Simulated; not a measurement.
# Simulated STM of W(100)-p(2x2)-Gd surface alloy, part 4 of 4

What would an STM show on W(100)-p(2x2)-Gd surface alloy at several biases?

Plane-wave DFT, LDA, built-in PAW (the session's first sound run).

So far, work function, upper face (eV): step 2 (relaxing the slab) 3.66; step 3 (images and spectra) 3.67.

## (5) A changed input: scf.lower_state_search = "off" (continued)

Level of this step: plane-wave DFT, LDA, built-in PAW; Tersoff-Hamann images.

Tip height over the top atom over a1 and a2. Constant current at the density 7.693e-04 e/Å^3, sample bias -0.4 V, tip polarisation 0.4 along the up spin.

Ten even steps from '_' (2.28 Å) to '@' (2.61 Å):
```
______..::--==++**##%%%%%%####**==--::..______
______..::--==++**##%%%%%%####**==--::....____
____....::--==++**##%%%%%%%%##**++--::::....__
......::::--==++##%%%%@@%%%%##**++==--::::....
::::::----==++**##%%@@@@@@%%##**++==----::::::
------======++**##%%@@@@@@@@%%##**++====------
====++++++++**##%%@@@@@@@@@@%%##****++++++====
**********####%%%%@@@@@@@@@@@@%%####**********
##########%%%%%%@@@@@@@@@@@@@@@@%%%%##########
####%%%%%%%%@@@@@@@@@@@@@@@@@@@@@@@@%%%%%%####
%%%%%%%%@@@@@@@@@@@@@@@@@@@@@@@@@@@@@@%%%%%%%%
%%%%%%%%@@@@@@@@@@@@@@@@@@@@@@@@@@@@@@@@%%%%%%
%%%%%%%%%%@@@@@@@@@@@@@@@@@@@@@@@@@@@@%%%%%%%%
########%%%%%%@@@@@@@@@@@@@@@@@@@@%%%%%%######
********######%%@@@@@@@@@@@@@@%%%%######******
++++++++****####%%@@@@@@@@@@%%%%##****++++++++
==========++**####%%@@@@@@@@%%##**++++========
----------==++**##%%@@@@@@%%%%##++====--------
::::::::----==**##%%%%@@@@%%##**++==--::::::::
......::::--==++**##%%%%%%%%##**++==--::......
____....::--==++**##%%%%%%%%##**++--::....____
______..::--==++**##%%%%%%####**==--::..______
______..::--==++**##%%%%%%####**==--::..______
```
Columns: a1 from 0 to 0.978; rows upwards: a2 from 0 to 0.978.

Tip height over the top atom over a1 and a2. Constant current at the density 6.653e-04 e/Å^3, sample bias +0.4 V.

Values in Å, 12 rows by 16 columns, each cell a mean:
```
2.43 2.43 2.44 2.46 2.50 2.56 2.61 2.65 2.65 2.63 2.58 2.52 2.47 2.44 2.43 2.43
2.44 2.43 2.43 2.45 2.49 2.54 2.59 2.63 2.63 2.61 2.56 2.50 2.46 2.44 2.43 2.44
2.47 2.46 2.45 2.45 2.47 2.50 2.54 2.57 2.58 2.56 2.52 2.48 2.45 2.45 2.46 2.47
2.54 2.53 2.51 2.49 2.47 2.45 2.45 2.46 2.46 2.45 2.45 2.46 2.48 2.50 2.52 2.53
2.61 2.60 2.58 2.55 2.49 2.41 2.32 2.22 2.21 2.28 2.38 2.47 2.53 2.57 2.60 2.61
2.65 2.65 2.63 2.59 2.51 2.39 2.20 1.95 1.90 2.12 2.33 2.48 2.57 2.61 2.64 2.65
2.64 2.64 2.62 2.58 2.51 2.39 2.22 2.00 1.96 2.15 2.34 2.48 2.56 2.61 2.63 2.64
2.59 2.59 2.57 2.53 2.49 2.42 2.35 2.30 2.29 2.33 2.40 2.46 2.52 2.56 2.58 2.59
2.52 2.51 2.49 2.48 2.47 2.47 2.48 2.49 2.50 2.49 2.47 2.46 2.47 2.49 2.51 2.52
2.46 2.45 2.45 2.45 2.47 2.52 2.56 2.59 2.60 2.57 2.53 2.49 2.45 2.44 2.45 2.46
2.43 2.43 2.43 2.45 2.49 2.55 2.60 2.64 2.64 2.62 2.57 2.51 2.46 2.44 2.43 2.43
2.43 2.43 2.44 2.46 2.51 2.56 2.61 2.65 2.66 2.63 2.58 2.53 2.48 2.45 2.43 2.43
```
Columns: a1 from 0 to 0.978; rows upwards: a2 from 0 to 0.978.

Tip height over the top atom over a1 and a2. Constant current at the density 7.137e-04 e/Å^3, sample bias +0.4 V, tip polarisation 0.4 along the up spin.

Values in Å, 12 rows by 16 columns, each cell a mean:
```
2.39 2.40 2.41 2.44 2.50 2.56 2.62 2.65 2.66 2.63 2.58 2.52 2.46 2.42 2.40 2.39
2.41 2.41 2.41 2.43 2.48 2.54 2.60 2.63 2.64 2.61 2.56 2.50 2.45 2.42 2.41 2.41
2.45 2.45 2.44 2.44 2.47 2.51 2.55 2.58 2.59 2.56 2.52 2.48 2.45 2.44 2.45 2.45
2.53 2.53 2.51 2.49 2.47 2.46 2.46 2.47 2.47 2.47 2.46 2.47 2.48 2.50 2.52 2.53
2.61 2.61 2.59 2.55 2.50 2.43 2.34 2.26 2.24 2.31 2.40 2.48 2.54 2.58 2.60 2.61
2.66 2.65 2.63 2.59 2.52 2.41 2.24 2.00 1.96 2.16 2.35 2.49 2.57 2.62 2.65 2.66
2.65 2.64 2.62 2.59 2.52 2.41 2.26 2.05 2.02 2.19 2.36 2.49 2.57 2.61 2.64 2.65
2.59 2.59 2.57 2.54 2.49 2.43 2.38 2.32 2.32 2.36 2.41 2.47 2.52 2.56 2.58 2.59
2.51 2.50 2.49 2.47 2.47 2.48 2.49 2.51 2.51 2.50 2.48 2.47 2.47 2.48 2.50 2.51
2.44 2.43 2.43 2.44 2.47 2.52 2.56 2.60 2.60 2.58 2.54 2.48 2.45 2.43 2.43 2.44
2.40 2.40 2.41 2.44 2.49 2.55 2.60 2.64 2.65 2.62 2.57 2.51 2.45 2.42 2.40 2.40
2.39 2.40 2.41 2.44 2.50 2.56 2.62 2.66 2.66 2.63 2.59 2.52 2.46 2.42 2.40 2.39
```
Columns: a1 from 0 to 0.978; rows upwards: a2 from 0 to 0.978.

| quantity | this run | earlier run | difference |
| --- | --- | --- | --- |
| work function, upper face (eV) | 3.665 | 3.665 | -7.1e-6 |
| work function, lower face (eV) | 4.527 | 4.527 | 2.1e-6 |
| dipole along the normal (e·Å) | 0.1903 | 0.1903 | 2.0e-6 |
| total moment (μB) | 7.312 | 7.312 | -4.6e-5 |
| decay constant at -0.4 V (Å⁻¹) | 0.9753 | 0.9753 | -4.9e-8 |
| corrugation at -0.4 V, setpoint from 2.5 Å (Å) | 0.2956 | 0.2956 | 3.4e-7 |
| corrugation at -0.4 V, setpoint from 2.5 Å, polarised tip (Å) | 0.3337 | 0.3337 | 1.8e-7 |
| decay constant at +0.4 V (Å⁻¹) | 0.9812 | 0.9812 | 2.3e-7 |
| corrugation at +0.4 V, setpoint from 2.5 Å (Å) | 0.8547 | 0.8547 | 1.9e-6 |

Nothing in the table moves by 0.01 in its unit (for the dipole 0.5 % and 5e-5 e·Å). The run took 22 SCF cycles against 18.

## (6) Outcome

* work function: 3.67 eV
* filled states, sample bias -0.05 V, setpoint the mean density at 2.5 Å: corrugation 0.43 Å, highest 1.1 Å off the nearest upper atom (W)
* filled states, sample bias -0.05 V, setpoint the mean density at 4 Å: corrugation 0.16 Å, highest over W
* filled states, sample bias -0.4 V, setpoint the mean density at 2.5 Å: corrugation 0.30 Å, highest 1.3 Å off the nearest upper atom (Gd)
* filled states, sample bias -0.4 V, setpoint the mean density at 4 Å: corrugation 0.22 Å, highest over Gd
* filled states, sample bias -1.2 V, setpoint the mean density at 2.5 Å: corrugation 0.30 Å, highest 0.8 Å off the nearest upper atom (Gd)
* filled states, sample bias -1.2 V, setpoint the mean density at 4 Å: corrugation 0.23 Å, highest over Gd
* empty states, sample bias +0.05 V, setpoint the mean density at 2.5 Å: corrugation 0.63 Å, highest over W
* empty states, sample bias +0.05 V, setpoint the mean density at 4 Å: corrugation 0.36 Å, highest over W
* empty states, sample bias +0.4 V, setpoint the mean density at 2.5 Å: corrugation 0.85 Å, highest over W
* empty states, sample bias +0.4 V, setpoint the mean density at 4 Å: corrugation 0.37 Å, highest over W
* empty states, sample bias +1.2 V, setpoint the mean density at 2.5 Å: corrugation 0.45 Å, highest over W
* empty states, sample bias +1.2 V, setpoint the mean density at 4 Å: corrugation 0.36 Å, highest over W

The bright spots lie over a site between the upper atoms or, by bias and height, over W or, by bias and height, over Gd or, by bias and height, over a point to the side of Gd in the filled states and over W in the empty states, with corrugations from 0.16 to 0.85 Å. Between 3 and 5 Å the density falls as exp(−2κz) with κ from 0.94 to 1.03 Å⁻¹, so the current drops by a factor of 6.5 to 7.9 per ångström. A spin-polarised tip changes the corrugation; over all biases run the largest change is from 0.43 to 0.33 Å. Windows of 0.1 eV or less hold few states of the mesh, so their images are sensitive to sampling. The Tersoff-Hamann model takes an s-wave tip and leaves out forces between tip and sample. Images nearer than 3 Å are at the edge of what it can describe. The in-plane cell was held at the value typed in, not relaxed. The magnetic order is the one reached from the typed start; other orders were not compared. Spin-orbit coupling is left out, which matters for the bands of elements this heavy.

Measured cost of this study's runs, whether or not they are used above (LDA, spin-polarised, GdW19, 20 atoms, cutoff 420 eV), all on 4 threads of AMD EPYC 9R14 (Zen 4), shared host:

| run | k-mesh | wall time |
| --- | --- | --- |
| relaxation of atoms | 5×5×1 | 4.7 min |
| SCF and DOS | 10×10×1 | 9.4 min |
| SCF (altered settings) | 3×3×1 | 43 s |
| SCF (altered settings) | 10×10×1 | 4.9 min |

[Logs are printed without paths, hosts, clocks, repeated set-up lines and the standing remarks that a program may print on its own settings, such as how far it seeks lower states.]

[Hosts, paths, dates, database ids (printed as entryN), source tags and the programs' standing remarks are cut or masked in the printed files.]
